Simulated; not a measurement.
# Calculated records

**A ladder of settings on Be(10-11)/SrZrO3(001) interface (148 atoms)**

The cell holds 148 atoms: 88 Be, 12 Sr, 12 Zr and 36 O. Cell: a = 12.965 Å, b = 8.200 Å, c = 17.901 Å, α = 90.0°, β = 90.0°, γ = 108.4°. It derives from Be and SrZrO3. hcp Be(10-11), 4 repeat layers, 11 surface cells, strained -1.95 and +0.14 %; cubic perovskite-type SrZrO3(001), 2 layers, 6 cells, -0.00 and +0.00 %; outer planes 2.78 A apart and 2.28 A at the second interface of the periodic stack; not relaxed, displaced by a Gaussian of 0.02 A. Regions: Be, 88 atoms (88 Be); SrZrO3, 60 atoms (12 Sr, 12 Zr and 36 O). The structure's axis is c.

| Item | Value |
| --- | --- |
| method | Kohn-Sham DFT, PBE, PAW (set soft_2), plane waves (and 2 further levels or steps) |
| program | unnamed code |
| settings of one run | cutoff 420 eV, 2×3×1 k-mesh, Fermi-Dirac occupations, smearing width 0.1 eV, threads 4, repeats 1×1×1 |
| cost | 7 runs, 22 min in all on 4 threads of Intel Xeon Platinum 8488C (Sapphire Rapids), shared host (the runs of this entry) |
| notes | The program’s warnings: slots ram shed. 40 levels are partly filled, by over 2 % (on the run’s k-points): at this level the cell shows no clear gap. Levels of broken or missing bonds inside a gap of the host would look the same. The geometry was built by rule, was displaced at random and isn’t relaxed at this level: its force components are 0.53 eV/Å r.m.s. The host structure and its lattice constant were typed by rule, without a check against the phase diagram. |
| free energy per atom | -820.1736 eV/atom |
| density | 3.233 g/cm³ |
| pressure | -0.177 GPa |
| r.m.s. force component | 0.5306 eV/Å |
| wall time of the 7 DFT runs | 22 min |

Tightening the reference moves its forces by 0.0021 % with the preset high at the same cutoff, within the tolerance. No finished run tests a higher cutoff or a denser k-mesh on its own, so convergence there is open, and in a cell without a clear gap sampling can be the largest error. Of the other numerical variants, cutoff 300 eV (3.4 %), Γ point alone (13 %) and cutoff 200 eV (28 %) lie over 1 %. Among the changes of functional, dispersion, potentials or spin set against this reference, functional BLYP moves the forces most, by 52 meV/Å r.m.s. (9.8 %).

[Hosts, paths, dates, database ids (printed as entryN), source tags and the programs' standing remarks are cut or masked in the printed files.]
